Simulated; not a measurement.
## In2S (model cell, started as cuprite): phonon inputs changed

Wanted: the effect of changed and faulty phonon settings on In2S (model cell, started as cuprite).

Program: an electronic-structure code. Level of theory: DFT PBEsol, scalar-relativistic, plane waves, PAW. Results are calculated unless marked as measured.

The structure was built from a prototype and need not be the compound's stable phase.

## Step 1: Starting point

It takes space group Pn-3m (No. 224, cubic). The conventional cell has a = 6.290 Å, b = 6.290 Å, c = 6.290 Å, α = 90.00°, β = 90.00°, γ = 90.00°. Nearest to S lie 4 In at 2.72 Å. Nearest to In lie 2 S at 2.72 Å. Farther neighbours and most contacts between anions are not listed.

## Step 2: Zone-centre response

The cell comes from relaxations at this level that are not shown. The zone centre comes first: it holds the modes that light can see, as far as symmetry allows. No field response is asked, since the mesh shows no gap.

The input, input.yaml:

```yaml
crystal:
  lattice:
    - [6.2898146533, 0.0, 0.0]
    - [0.0, 6.2898146533, 0.0]
    - [0.0, 0.0, 6.2898146533]
  atoms:
    - { symbol: S, position: [0.0, 0.0, 0.0] }
    - { symbol: S, position: [0.5, 0.5, 0.5] }
    - { symbol: In, position: [0.25, 0.25, 0.25] }
    - { symbol: In, position: [0.75, 0.75, 0.25] }
    - { symbol: In, position: [0.75, 0.25, 0.75] }
    - { symbol: In, position: [0.25, 0.75, 0.75] }
kpoints:
  mp_grid: { grid: [6, 6, 6] }
hamiltonian:
  xc: pbesol
scf:
  occupations: { method: methfessel_paxton, width: 0.2 }
output:
  eigenvalues: true
phonons:
  method: dfpt
```

On the command line:

```
$ dft run input.yaml --threads 8 --pin off --max-ram 14336MiB --backend cpu --events-out ev --progress --plain --runs-dir out
```

Numbers of over 12 decimals in the logs are rounded to 6 here.

What it wrote:

```text
Engine: dft, aarch64-unknown-linux-gnu
Pseudopotentials: kind: paw
Pseudopotential: S, paw, valence charge 6, recommended cutoff 420 eV (normal), S.paw
Pseudopotential: In, paw, valence charge 13, recommended cutoff 420 eV (normal), In.paw
Functional definition: PBEsol
  exchange = pbesol_x
  correlation = pbesol_c
Crystal: 6 atoms, lattice volume = 248.836 Å³
Basis set: ecut = 420 eV, 4945 PW (Γ), exchange–correlation on 96×96×96 points (8 copies of the dense FFT grid, shifted against one another)
Bands: 39, of which v1, the nominal top of the filled ones, is band 32 counted from 1 (31 counted from 0)
Symmetry: 48 space group operations
k-points: 68 of 216 (irreducible under 2 space group operations, time reversal used)
Non-local potential: S, projectors of the file, l = 0: 2, l = 1: 2, l = 2: 2
Non-local potential: In, projectors of the file, l = 0: 2, l = 1: 2, l = 2: 2, l = 3: 2
PAW form: soft (Blöchl's): semilocal exchange-correlation on the pseudo side does not see the compensation charge
PAW frozen core: S, regenerated for the run's functional, and the local potential with it (the file was generated under x = pbe(κ = 0.804, μ = 0.219515), c = pbe(β = 0.066725))
PAW frozen core: In, regenerated for the run's functional, and the local potential with it (the file was generated under x = pbe(κ = 0.804, μ = 0.219515), c = pbe(β = 0.066725))
PAW one-centre angular grid: S, 110 points (default); XC on 64 Gauss nodes
PAW one-centre angular grid: In, 590 points (default); XC on 64 Gauss nodes
Initial density: superposition of atomic densities (neutral atoms: chi_scale 0, normalization atom), corrected by the library's trained network
Initial wavefunctions: pseudopotential atomic-orbital guess
Functional: x = pbesol(κ = 0.804, μ = 0.123457), c = pbesol(β = 0.046)
SCF iter   1: F=—  HF=-23868.577491 eV  |F-HF|=—  |Δ(HF+E_count)|=         —  Δρ=3.81e-3  dr2=8.00e-2  ethr=1.77e-3  ⟨swp⟩=7.1  Hψ=10359  notcnv=0
preconditioner: auto → LDOS  [metal: Δε(μ)=0.016 eV  Ē_g=12.517 eV  σ=0.200 eV  W_gap=0.07  n_scr=32 (ndim 8)  ℏωp=18.8 eV  f_vac=0.041  D(μ)=6.77/eV (n_scr^D=32)  β→1.0]
SCF iter   2: F=—  HF=-23868.569589 eV  |F-HF|=—  |Δ(HF+E_count)|=   7.90e-3  S|Δr|=    0.00e0  Δρ=1.55e-3  dr2=1.55e-2  ethr=1.25e-4  ⟨swp⟩=1.4  Hψ=4066  notcnv=0
SCF iter   3: F=—  HF=-23868.570278 eV  |F-HF|=—  |Δ(HF+E_count)|=   6.89e-4  S|Δr|=    0.00e0  Δρ=1.22e-3  dr2=3.71e-3  ethr=2.43e-5  ⟨swp⟩=2.0  Hψ=4758  notcnv=0
SCF iter   4: F=—  HF=-23868.568869 eV  |F-HF|=—  |Δ(HF+E_count)|=   1.41e-3  S|Δr|=    0.00e0  Δρ=3.11e-4  dr2=2.23e-4  ethr=5.79e-6  ⟨swp⟩=2.0  Hψ=4778  notcnv=0
SCF iter   5: F=—  HF=-23868.568823 eV  |F-HF|=—  |Δ(HF+E_count)|=   4.54e-5  S|Δr|=    0.00e0  Δρ=4.39e-5  dr2=1.19e-5  ethr=3.48e-7  ⟨swp⟩=2.1  Hψ=4431  notcnv=0
SCF iter   6: F=—  HF=-23868.568822 eV  |F-HF|=—  |Δ(HF+E_count)|=   1.29e-6  S|Δr|=    0.00e0  Δρ=7.21e-6  dr2=2.52e-7  ethr=1.86e-8  ⟨swp⟩=3.0  Hψ=5340  notcnv=0
SCF iter   7: F=—  HF=-23868.568783 eV  |F-HF|=—  |Δ(HF+E_count)|=   3.91e-5  S|Δr|=    0.00e0  Δρ=1.60e-6  dr2=7.05e-9  ethr=3.94e-10  ⟨swp⟩=3.0  Hψ=5381  notcnv=0
SCF iter   8: F=—  HF=-23868.568783 eV  |F-HF|=—  |Δ(HF+E_count)|=   6.46e-9  S|Δr|=    0.00e0  Δρ=3.19e-7  dr2=3.12e-10  ethr=1.10e-11  ⟨swp⟩=3.0  Hψ=4906  notcnv=0
SCF iter   9: F=-23868.568783 eV  HF=-23868.568783 eV  |F-HF|=3.64e-12  |Δ(HF+E_count)|=    0.00e0  S|Δr|=    0.00e0  Δρ=4.06e-8  dr2=3.73e-12  ethr=1.00e-12  ⟨swp⟩=9.3  Hψ=14495  notcnv=0
SCF 1 converged in 9 iterations: F = -23868.568783 eV  dr2 = 3.73e-12
  greatest PAW one-centre occupation: 0.984 electrons in one spin orbital (limit 2), on the In atom at site 5 (counted from 0), in its partial waves of l = 2
DFPT response loops at Γ: preconditioner auto → Kerker (q_TF=auto, 2.176 Å⁻¹) (partly filled bands, converged f_vac=0.043); β = 1.00, the filter's whole step (`scf.mixing.beta` (0.50) is not read by the response loops under this deck's `scf.mixing.preconditioner`; to damp them name `kerker` or `kerker_dos`, under which they read `scf.mixing.beta`, and type it under 1.00, their step now; both keys bind the ground state too); Broyden in place of MSR1
SCF converged after 9 iterations
Stability not checked: this state was not tested for a lower state beside it, because cold or Methfessel-Paxton smearing, or corrected tetrahedra, fill the levels in a way that the test cannot read (fill_not_monotonic; see scf.lower_state_search)
Free energy (F): -23868.568783 eV
Harris-Foulkes:  -23868.568783 eV  (|F-HF|=3.64e-12)
Internal energy: -23868.573701 eV  (E = F + TS)
E sigma→0 (E₀):  -23868.570013 eV
Entropy (-TS):   0.004918 eV (0.820 meV/atom)
Fermi energy:    3.603635 eV
--- Per-component energies (eV) ---
  E_band       = -449.305525
  E_kinetic    = 1168.221391
  E_local      = -6418.790596  (includes V_loc(G=0)·N_el)
  E_nonlocal   = 1528.015959
  E_hartree    = 2516.838750
  E_xc         = -1043.271659
  E_vxc        = -568.426196  (∫ρ·V_xc dr)
  E_paw        = -17486.535235  (= ΣΔE_a)
  E_vpaw       = -1192.003566  (= ΣTr[D̂ρ^β])
  E_aug_tail   = 0.000104  (compensation charges beyond the density's cutoff)
  E_ewald      = -4134.119924
  E_core_change = 1.067509  (= ΣΔE_core)
  E_smearing   = 0.004918  (= −TS)
  E_closure    = 0.000000  (closes the sum)
  Σ components = -23868.568783   (vs F -23868.568783, Δ=0.00e0)
--- Band table (eV; the first three rows and the last of 68) ---
  k-point 0: bands = [... 28 lower, 0.4412, 3.0961, 3.0961, 3.8620, 3.8620, 3.8620, 5.9360, 5.9360, ... 3 higher]
  k-point 1: bands = [... 28 lower, 0.8345, 3.2047, 3.3361, 3.6723, 3.7451, 3.7451, 5.5033, 5.9561, ... 3 higher]
  k-point 2: bands = [... 28 lower, 1.5638, 3.0920, 3.5268, 3.5578, 3.5578, 4.0473, 4.7415, 5.8280, ... 3 higher]
  k-point 67: bands = [... 28 lower, 1.2517, 3.5837, 3.5837, 3.5837, 3.9926, 3.9926, 3.9926, 6.4032, ... 3 higher]
--- Phonons (Γ-DFPT): 2 representative perturbations + reference, on 68 of 216 k-points (Σ response iterations 6) ---
  k mesh reduced under 2 symmetry operations, with k and −k counted as one. Each operation leaves every solved perturbation unchanged. A smaller set is not used because it would not reduce the number of displacements times k-points to solve
  ASR residual: 1.325e-5 → 0.000e0 eV/Å²; symmetrization residual: 5.618e-6 eV/Å²
  ASR residual per site (eV/Å²): 4.63e-6 4.63e-6 1.33e-5 1.33e-5 1.33e-5 1.33e-5
  Γ frequencies (cm⁻¹): -220.14 -220.14 -220.14 -189.92 -189.92 -189.92 -89.23 -89.23 -89.23 -84.76 -84.76 0.00 0.00 0.00 47.89 47.89 47.89 128.01
  non-analytic LO–TO correction: not included (Born effective charges unavailable; polar crystals: no LO–TO splitting at Γ)
```

Run time: 34 s. Hardware: 8 threads of Arm Neoverse V2, shared host; peak memory 2.7 GiB.

This step gave:

```yaml
volume_per_atom: 41.47 Å³
gap_on_the_k_mesh: 0 eV
sum_rule_residual_before_enforcement: 1.33e-5 eV/Å²
point_group: m-3m
highest_optical_mode_at_the_zone_centre_no_lo_to_term: 128.0 cm⁻¹
lowest_optical_zone_centre_mode: -220.1 cm⁻¹
```

Patterns of degenerate modes are one choice out of their space. The modes at Γ (shares of kinetic energy by element, %) (negative means imaginary):

```tsv
mode	frequency (cm⁻¹)	symmetry	S %	In %
1	-220.1	T2g	100	0
2	-220.1	T2g	100	0
3	-220.1	T2g	100	0
4	-189.9	T1u	87	13
5	-189.9	T1u	87	13
6	-189.9	T1u	87	13
7	-89.2	T2u	0	100
8	-89.2	T2u	0	100
9	-89.2	T2u	0	100
10	-84.8	Eu	0	100
11	-84.8	Eu	0	100
12	0.0	acoustic	12	88
13	0.0	acoustic	12	88
14	0.0	acoustic	12	88
15	47.9	T1u	1	99
16	47.9	T1u	1	99
17	47.9	T1u	1	99
18	128.0	A2u	0	100
```

Displacements in mode 2 (-220.1 cm⁻¹), the largest set to 1:
```
S1   0.00  1.00 -0.53
S2   0.00 -1.00  0.53
In3  0.00  0.00  0.00
In4  0.00  0.00  0.00
In5  0.00  0.00  0.00
In6  0.00  0.00  0.00
```

Displacements in mode 6 (-189.9 cm⁻¹), the largest set to 1:
```
S1  -0.17  1.00 -0.79
S2  -0.17  1.00 -0.79
In3  0.03 -0.17  0.13
In4  0.08 -0.12  0.09
In5 -0.03 -0.11  0.08
In6  0.02 -0.16  0.15
```

Before it was imposed, the acoustic sum rule was missed by 1.3e-5 eV/Å². Small misses are needed for a sound result but don't prove that mesh and cutoff are converged. The lowest optical mode is imaginary, 220.1i cm⁻¹, so the energy falls along it.

## Step 3: The dispersion

Stability and thermal properties need the whole zone. Linear response on a 2×2×2 q mesh gives force constants as far as a supercell of that size would.

input.yaml, as its differences from that of step 2:

```diff
@@ -22 +22,8 @@
   method: dfpt
+  qmesh: [2, 2, 2]
+  temperatures: { t_max: 1000, t_step: 50 }
+  qpath:
+    path:
+      - [[0.0, 0.0, 0.0], [0.0, 0.5, 0.0], [0.5, 0.5, 0.0], [0.0, 0.0, 0.0], [0.5, 0.5, 0.5], [0.0, 0.5, 0.0]]
+      - [[0.5, 0.5, 0.5], [0.5, 0.5, 0.0]]
+    npoints: 10
```

What it wrote:

```text
Warning: phonons: the dynamical matrix that this run interpolates holds no multipole term above the dipole-dipole one, and a site of this crystal is no centre of inversion, so its interpolated transverse optical and acoustic branches and sound speeds can stay off near Gamma, and the density of states and the thermodynamics with them. What a run solves at a wave vector of phonons.qpoints, Gamma apart, where the deck admits one, is free of this, and under fd what a larger phonons.supercell samples
[...]
Crystal: 6 atoms, lattice volume = 248.836 Å³
Basis set: ecut = 420 eV, 4945 PW (Γ), exchange–correlation on 96×96×96 points (8 copies of the dense FFT grid, shifted against one another)
Bands: 39, of which v1, the nominal top of the filled ones, is band 32 counted from 1 (31 counted from 0)
Symmetry: 48 space group operations
k-points: 20 of 216
[...]
SCF iter   1: F=—  HF=-23868.576135 eV  |F-HF|=—  |Δ(HF+E_count)|=         —  Δρ=3.87e-3  dr2=8.05e-2  ethr=1.77e-3  ⟨swp⟩=7.0  Hψ=3030  notcnv=0
[...]
SCF iter   9: F=-23868.568783 eV  HF=-23868.568783 eV  |F-HF|=7.28e-12  |Δ(HF+E_count)|=  2.18e-11  S|Δr|=    0.00e0  Δρ=3.52e-8  dr2=2.30e-12  ethr=1.00e-12  ⟨swp⟩=9.4  Hψ=4312  notcnv=0
SCF 1 converged in 9 iterations: F = -23868.568783 eV  dr2 = 2.30e-12
[...]
iter 1 solved again at ethr=3.52e-7 eV; its pass at ethr=3.10e-3 eV (dr2=2.25e-4 eV) is discarded
SCF iter   1: F=—  HF=-23868.568825 eV  |F-HF|=—  |Δ(HF+E_count)|=         —  Δρ=2.38e-7  dr2=6.81e-11  ethr=3.52e-7  ⟨swp⟩=3.3  Hψ=5353  notcnv=0
eigensolver tolerance schedule: the retry pair's looser diagonalisation over-reported the residual by 3306280.67 of it (diagonalisation noise at an unbounded share of the residual, at the tolerance the schedule requests for it); recorded, not acted on — ethr = c·dr2/N_el stays at c = 1.0e-1
[...]
SCF iter   2: F=—  HF=-23868.568783 eV  |F-HF|=—  |Δ(HF+E_count)|=   4.22e-5  S|Δr|=    0.00e0  Δρ=2.90e-7  dr2=9.39e-11  ethr=1.00e-12  ⟨swp⟩=3.6  Hψ=2163  notcnv=0
[...]
SCF iter   4: F=-23868.568783 eV  HF=-23868.568783 eV  |F-HF|=1.82e-11  |Δ(HF+E_count)|=  3.64e-12  S|Δr|=    0.00e0  Δρ=8.37e-8  dr2=9.20e-12  ethr=1.00e-12  ⟨swp⟩=4.7  Hψ=2033  notcnv=0
SCF 2 converged in 4 iterations: F = -23868.568783 eV  dr2 = 9.20e-12
[...]
phonons: the bands overlap, so this run is a metal and interpolates without the dipole-dipole term. If the crystal is really an insulator or semiconductor, its LO-TO splitting is missing
NSCF: frozen V_eff on 20 k-points
[...]
DFPT response loops at q = (0, 0, 0) (fractional): preconditioner auto → Kerker (q_TF=auto, 2.176 Å⁻¹) (partly filled bands, converged f_vac=0.043); β = 1.00, the filter's whole step (`scf.mixing.beta` (0.50) is not read by the response loops under this deck's `scf.mixing.preconditioner`; to damp them name `kerker` or `kerker_dos`, under which they read `scf.mixing.beta`, and type it under 1.00, their step now; both keys bind the ground state too); Broyden in place of MSR1
[...]
SCF converged after 9 iterations
[...]
Free energy (F): -23868.568783 eV
[...]
Internal energy: -23868.573701 eV  (E = F + TS)
E sigma→0 (E₀):  -23868.570013 eV
Entropy (-TS):   0.004918 eV (0.820 meV/atom)
Fermi energy:    3.603635 eV
[...]
--- Band table (eV; the first three rows and the last of 20) ---
  k-point 0: bands = [... 28 lower, 0.4412, 3.0961, 3.0961, 3.8620, 3.8620, 3.8620, 5.9360, 5.9360, ... 3 higher]
  k-point 1: bands = [... 28 lower, 0.8345, 3.2047, 3.3361, 3.6723, 3.7451, 3.7451, 5.5033, 5.9561, ... 3 higher]
  k-point 2: bands = [... 28 lower, 1.5638, 3.0920, 3.5268, 3.5578, 3.5578, 4.0473, 4.7415, 5.8280, ... 3 higher]
  k-point 19: bands = [... 28 lower, 1.2517, 3.5837, 3.5837, 3.5837, 3.9926, 3.9926, 3.9926, 6.4032, ... 3 higher]
--- Phonons (Γ-DFPT): 2 representative perturbations + reference (Σ response iterations 6) ---
  ASR residual: 3.612e-5 → 0.000e0 eV/Å²; symmetrization residual: 3.012e-6 eV/Å²
  ASR residual per site (eV/Å²): 8.40e-6 8.40e-6 3.61e-5 3.61e-5 3.61e-5 3.61e-5
[...]
--- Phonons (arbitrary-q DFPT): 4 irreducible q on the 2×2×2 mesh ---
  q = [0.0000, 0.0000, 0.0000] (star 1, of the zone-centre solve; hermiticity 1.28e-6, symmetrization 1.90e-12): -220.14 -220.14 -220.14 -189.92 -189.92 -189.92 -89.23 -89.23 -89.23 -84.76 -84.76 -0.00 -0.00 -0.00 47.89 47.89 47.89 128.01
  q = [0.0000, 0.0000, -0.5000] (star 3, 4 solved perturbations in 284 linear systems a pass and spin channel, the states on 112 of 216 k-point pairs; hermiticity 1.99e-6, symmetrization 3.81e-12): -228.86 -228.86 -182.47 -182.47 -91.38 -91.38 -84.79 -84.79 -62.30 -62.30 -33.64 -33.64 -28.05 -28.05 53.67 53.67 88.63 88.63
[...]
sum rule: each row above includes the acoustic sum rule's correction from the zone centre's row sums; it moved no ω² by more than (0.32 cm⁻¹)²
  mesh force constants: q→R imaginary residual 2.02e-17; ASR residual 3.612e-5 → 0.000e0 eV/Å²; symmetrization residual 1.776e-15 eV/Å²
  interpolated dispersion: 62 rows × 18 modes
  density of states and harmonic sums: on the 10×10×10 q-mesh, interpolated from the force constants of a 2×2×2 supercell (no non-analytic term)
  largest difference from the sums on the solved wave vectors: F 1.03e-1 eV, S 1.27e-4 and C_V 2.60e-5 eV/K
  zero-point energy: 0.017723 eV/cell   skipped modes (ω ≤ 0): 763, of them read as no rigid motion or as one in doubt: 760 (1.372e1 modes/cell left out, lowest -235.02 cm⁻¹)   left out of the sums: 7.62e-1 of the cell's modes: C_V's classical limit lies that fraction below 3 k_B per atom; for a crystal, a wire or a layer, F and S can be off by more, and a phonons.interpolated_qmesh denser along its periods is the remedy for the sampling
```

Wall time 2.6 min (8 threads); peak memory 3.1 GiB; 20 min of CPU time.

Numbers from this step:

```yaml
sum_rule_residual_before_enforcement: 3.61e-5 eV/Å²
lowest_frequency_on_the_path: -235.2 cm⁻¹
highest_frequency_on_the_path_or_at_a_solved_wavevector: 136.7 cm⁻¹
lowest_mode_on_the_q_mesh_acoustic_modes_at_gamma_apart: -228.9 cm⁻¹
```

Frequencies (cm⁻¹) solved at each irreducible wavevector; negative means imaginary. Frequencies by wavevector, by row:

```tsv
q in reciprocal lattice units	star	mode 1	mode 2	mode 3	mode 4	mode 16	mode 17	mode 18
0 0 0	1	-220.1	-220.1	-220.1	-189.9	47.9	47.9	128
0 0 -0.5	3	-228.9	-228.9	-182.5	-182.5	53.7	88.6	88.6
0 -0.5 -0.5	3	-225.8	-225.8	-187.4	-187.4	50.4	92.6	92.6
-0.5 -0.5 -0.5	1	-215.7	-215.7	-215.7	-157.6	57.5	57.5	136.7
```

Symmetry leaves 4 wavevectors to solve. The lowest mode among them, the acoustic zeros apart, lies at q = (0, 0, -0.5) and is imaginary, 228.9i cm⁻¹, so the energy falls along it. Between them the interpolated path dips to 235i cm⁻¹.

## Step 4: Test: a smaller cell

The change under test: a smaller cell. A smaller cell should stiffen most modes. Against the base run the input also has a cap on SCF iterations.

input.yaml, as its differences from that of step 3:

```diff
@@ -2,5 +2,5 @@
   lattice:
-    - [6.2898146533, 0.0, 0.0]
-    - [0.0, 6.2898146533, 0.0]
-    - [0.0, 0.0, 6.2898146533]
+    - [5.9753239206, 0.0, 0.0]
+    - [0.0, 5.9753239206, 0.0]
+    - [0.0, 0.0, 5.9753239206]
   atoms:
@@ -18,2 +18,3 @@
   occupations: { method: methfessel_paxton, width: 0.2 }
+  max_iter: 90
 output:
```

What it wrote:

```text
[...]
Crystal: 6 atoms, lattice volume = 213.346 Å³
Basis set: ecut = 420 eV, 4139 PW (Γ), exchange–correlation on 80×80×80 points (8 copies of the dense FFT grid, shifted against one another)
Bands: 39, of which v1, the nominal top of the filled ones, is band 32 counted from 1 (31 counted from 0)
Symmetry: 48 space group operations
k-points: 20 of 216
[...]
SCF iter   1: F=—  HF=-23868.405625 eV  |F-HF|=—  |Δ(HF+E_count)|=         —  Δρ=3.83e-3  dr2=2.91e-2  ethr=1.77e-3  ⟨swp⟩=7.0  Hψ=2982  notcnv=0
[...]
SCF iter   9: F=-23868.400763 eV  HF=-23868.400763 eV  |F-HF|=7.28e-12  |Δ(HF+E_count)|=  7.28e-12  S|Δr|=    0.00e0  Δρ=5.55e-8  dr2=7.69e-12  ethr=1.00e-12  ⟨swp⟩=9.1  Hψ=4301  notcnv=0
SCF 1 converged in 9 iterations: F = -23868.400763 eV  dr2 = 7.69e-12
[...]
SCF iter   4: F=-23868.400763 eV  HF=-23868.400763 eV  |F-HF|=3.64e-12  |Δ(HF+E_count)|=  1.46e-11  S|Δr|=    0.00e0  Δρ=5.15e-8  dr2=8.29e-12  ethr=1.00e-12  ⟨swp⟩=4.7  Hψ=2043  notcnv=0
SCF 2 converged in 4 iterations: F = -23868.400763 eV  dr2 = 8.29e-12
[...]
SCF converged after 9 iterations
[...]
Free energy (F): -23868.400763 eV
[...]
Internal energy: -23868.410576 eV  (E = F + TS)
E sigma→0 (E₀):  -23868.403216 eV
Entropy (-TS):   0.009813 eV (1.636 meV/atom)
Fermi energy:    4.902387 eV
[...]
--- Band table (eV; the first three rows and the last of 20) ---
  k-point 0: bands = [... 28 lower, 0.9741, 3.9890, 3.9890, 5.4078, 5.4078, 5.4078, 7.3666, 7.3666, ... 3 higher]
  k-point 1: bands = [... 28 lower, 1.7072, 4.1146, 4.2802, 5.2042, 5.2307, 5.2307, 6.8126, 7.3795, ... 3 higher]
  k-point 2: bands = [... 28 lower, 2.6457, 4.4130, 4.4871, 4.9660, 4.9660, 5.2718, 5.9001, 7.1526, ... 3 higher]
  k-point 19: bands = [... 28 lower, 3.1336, 4.9273, 4.9273, 4.9273, 5.0555, 5.0555, 5.0555, 7.9522, ... 3 higher]
[...]
ASR residual: 1.366e-4 → 0.000e0 eV/Å²; symmetrization residual: 2.684e-6 eV/Å²
  ASR residual per site (eV/Å²): 1.37e-4 1.37e-4 1.48e-5 1.48e-5 1.48e-5 1.48e-5
[...]
--- Phonons (arbitrary-q DFPT): 4 irreducible q on the 2×2×2 mesh ---
[...]
interpolated dispersion: 62 rows × 18 modes
[...]
```

Run time: 2.2 min. Hardware: 8 threads; peak memory 2.7 GiB.

The run finished. A setting was moved off its sound value on purpose, so it serves as a test and not as the result.

The fault put into the input: a cell 5 % too short on each side.

(Continued in part 2 of 2.)

[Logs are printed without paths, hosts, clocks, repeated set-up lines and the standing remarks that a program may print on its own settings, such as how far it seeks lower states.]

[Hosts, paths, dates, database ids (printed as entryN), source tags and the programs' standing remarks are cut or masked in the printed files.]
